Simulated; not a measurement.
Entries from a set of simulations; values are calculated unless marked as measured.

```
! title: CaTi, from a guessed structure to a relaxed one
! method: DFT, PBE, plane-wave PAW, files of the set soft_1, scalar-relativistic, no spin, cell and ions relaxed at zero pressure; PAW set soft_1 (and 1 further level or step)
! program: unnamed code
! settings of one run: cutoff 420 eV, 8×8×3 k-mesh, Fermi-Dirac occupations, smearing width 0.05 eV, PAW set soft 1
! cost: 2 runs, 14 s in all on 4 threads of Arm Neoverse V2, shared host (the runs of this entry)
! notes: Bands cross the Fermi level, so it is a metal or semimetal at this level. The runs have no spin, and magnetism wasn’t tested.
! space group, relaxed: P4/nmm
! conventional cell: a = 3.205, b = 3.205, c = 10.373 Å; α = 90.0°, β = 90.0°, γ = 90.0°
! volume per atom: 26.64 Å³ (guess 25.97)
CELL_PARAMETERS angstrom
3.20495 0.00000 0.00000
0.00000 3.20495 0.00000
0.00000 0.00000 10.37310
ATOMIC_POSITIONS crystal
Ti 0.50000 0.00000 0.42041
Ti 0.00000 0.50000 0.57959
Ca 0.50000 0.00000 0.84064
Ca 0.00000 0.50000 0.15936
```

```
! title: A hypothetical structure for BiB3
! method: DFT, PBE, plane-wave PAW, files of the set soft_1, scalar-relativistic, no spin, cell and ions relaxed at zero pressure; PAW set soft_1 (and 1 further level or step)
! program: unnamed code
! settings of one run: cutoff 420 eV, 10×10×10 k-mesh, Fermi-Dirac occupations, smearing width 0.05 eV, PAW set soft 1
! cost: 2 runs, 20 s in all on 4 threads of Arm Neoverse V2, shared host (the runs of this entry)
! notes: Bands cross the Fermi level, so it is a metal or semimetal at this level. Spin-orbit coupling is left out, which can matter for elements this heavy.
! space group, relaxed: I4/mmm
! conventional cell: a = 3.345, b = 3.345, c = 9.867 Å; α = 90.0°, β = 90.0°, γ = 90.0°
! volume per atom: 13.80 Å³ (guess 12.43)
CELL_PARAMETERS angstrom
-1.67262 1.67262 4.93356
1.67262 -1.67262 4.93356
1.67262 1.67262 -4.93356
ATOMIC_POSITIONS crystal
Bi 0.00000 0.00000 0.00000
B 0.25000 0.75000 0.50000
B 0.75000 0.25000 0.50000
B 0.50000 0.50000 0.00000
```

[Logs are printed without paths, hosts, clocks, repeated set-up lines and the standing remarks that a program may print on its own settings, such as how far it seeks lower states.]

[Hosts, paths, dates, database ids (printed as entryN), source tags and the programs' standing remarks are cut or masked in the printed files.]
